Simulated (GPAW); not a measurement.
BiB3As2 (ordered alloy, started on the zincblende lattice) (P3m1), treated twice.

The structure was built from a prototype and need not be the compound's stable phase.

The structure is trigonal, space group P3m1 (No. 156). The conventional cell has a = 3.571 Å, b = 3.571 Å, c = 8.771 Å, α = 90.00°, β = 90.00°, γ = 120.00°. Nearest to As lie 4 B at 2.05 to 2.17 Å. Nearest to B lie 4 As at 2.09 to 2.17 Å. Nearest to As lie 4 B at 2.09 to 2.16 Å. B has 3 As at 2.16 Å and 1 Bi at 2.39 Å nearest. Bi has 4 B at 2.26 to 2.39 Å nearest. B has 1 As at 2.05 Å and 3 Bi at 2.26 Å nearest. Farther neighbours are not listed.

```cif
data_structure
_symmetry_space_group_name_H-M 'P 1'
_symmetry_Int_Tables_number 1
_cell_length_a 3.5712
_cell_length_b 3.5712
_cell_length_c 8.7711
_cell_angle_alpha 90.000
_cell_angle_beta 90.000
_cell_angle_gamma 120.000
_cell_volume 96.88
loop_
_atom_site_label
_atom_site_type_symbol
_atom_site_fract_x
_atom_site_fract_y
_atom_site_fract_z
_atom_site_occupancy
As1 As 0.00000 0.00000 0.00734 1
B2 B 0.33333 0.66667 0.08351 1
As3 As 0.33333 0.66667 0.32152 1
B4 B 0.66667 0.33333 0.39563 1
Bi5 Bi 0.66667 0.33333 0.66843 1
B6 B 0.00000 0.00000 0.77357 1
```

The structure was relaxed with PBE. The structure type comes from a generator and need not be one that this composition takes. The runs that relaxed it are not among those shown. Spin-orbit coupling is left out unless a run names it.

The first (GPAW, G0W0 on PBE, PAW, 3×3×2 mesh, 151 bands, screening to 78 eV, Godby-Needs plasmon pole) moved the gap on the mesh from 0.55 eV to 0.93 eV.

Q: What gap does the second give (GPAW, G0W0 on PBE, PAW, 3×3×2 mesh, 151 bands, screening to 78 eV, full frequency, Hilbert transform)?

0.95 eV, that is +0.02 eV from the first. These two treatments agree here; that need not hold for other pole counts or grids.

These stock PAW sets were not made for GW; the filled d or f shell of As lies in the frozen core, which bears on start and correction.

In the G0W0 run levels were corrected at 2 k points alone, so a gap called «on the mesh» is the least over those, and an edge elsewhere would be missed.

Measured cost of this study's runs, whether or not they are used above (GPAW, PBE, BiB3As2, 6 atoms, cutoff 600 eV), all on 4 MPI ranks of Arm Neoverse V1, shared host:

| run | k-mesh | bands | screening cutoff | frequencies | wall time |
| --- | --- | --- | --- | --- | --- |
| SCF | 6×6×4 | – | – | – | 18 s |
| states at fixed density | 3×3×2 | 336 | – | – | 70 s |
| G0W0 | 3×3×2 | 151 | 78 eV | plasmon pole | 30 s |
| G0W0 | 3×3×2 | 151 | 78 eV | full frequency | 61 s |

Each time is that of one step. Some steps read the files of earlier runs, which need not all be listed here.

[Paths, hosts, dates, memory and timing lines, banners, echoed tables and standing remarks are left out of the program output.]

[Logs are printed without paths, hosts, clocks, repeated set-up lines and the standing remarks that a program may print on its own settings, such as how far it seeks lower states.]

[Runs of the session that timed out or met a known fault of the program may be left out.]

[Hosts, paths, dates, database ids (printed as entryN), source tags and the programs' standing remarks are cut or masked in the printed files.]
